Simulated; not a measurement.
Computed results, one entry a study.

CaFeHIr: relaxing a made-up structure. Symmetry: P3m1, No. 156, trigonal system. The conventional cell has a = 3.918 Å, b = 3.918 Å, c = 4.554 Å, α = 90.00°, β = 90.00°, γ = 120.00°. Nearest to Ir lie 3 Fe at 2.28 Å. Fe has 1 H at 1.53 Å and 3 Ir at 2.28 Å nearest. Nearest to Ca lie 3 H at 2.33 Å. H has 1 Fe at 1.53 Å and 3 Ca at 2.33 Å nearest. Farther neighbours are not listed. The calculation used DFT, PBEsol, plane-wave PAW, default files, scalar-relativistic, ferromagnetic start, cell and ions relaxed at zero pressure (and 1 further level or step), with cutoff 420 eV, 8×8×6 k-mesh, Fermi-Dirac occupations, smearing width 0.05 eV, collinear spin, starting moments 0.6 3 0 0 μB in one of its runs. The space group, relaxed is P3m1, the conventional cell is a = 3.918, b = 3.918, c = 4.554 Å; α = 90.0°, β = 90.0°, γ = 120.0° and the volume per atom is 15.14 Å³ (guess 16.27). The total moment is 1.26 μB in the cell of 4 atoms. It took 2 runs, 55 s in all on 4 threads of Arm Neoverse V2, shared host (the runs of this entry). CaFeHIr relaxes to P3m1 with a = 3.918, b = 3.918 and c = 4.554 Å. The guessed volume was 7 % too large. The run is spin-polarised, with a total moment of 1.26 μB a cell (absolute 1.49). Bands cross the Fermi level, so it is a metal or semimetal at this level. Spin-orbit coupling is left out, which can matter for elements this heavy.

```xyz
4
Lattice="3.9180 0.0000 0.0000 -1.9590 3.3931 0.0000 0.0000 0.0000 4.5538" Properties=species:S:1:pos:R:3 pbc="T T T"
Ir    0.0000    0.0000    2.3280
Fe    0.0000    2.2621    2.6199
Ca    1.9590    1.1310    4.7208
H     0.0000    2.2621    4.1526
```

[Logs are printed without paths, hosts, clocks, repeated set-up lines and the standing remarks that a program may print on its own settings, such as how far it seeks lower states.]

[Hosts, paths, dates, database ids (printed as entryN), source tags and the programs' standing remarks are cut or masked in the printed files.]
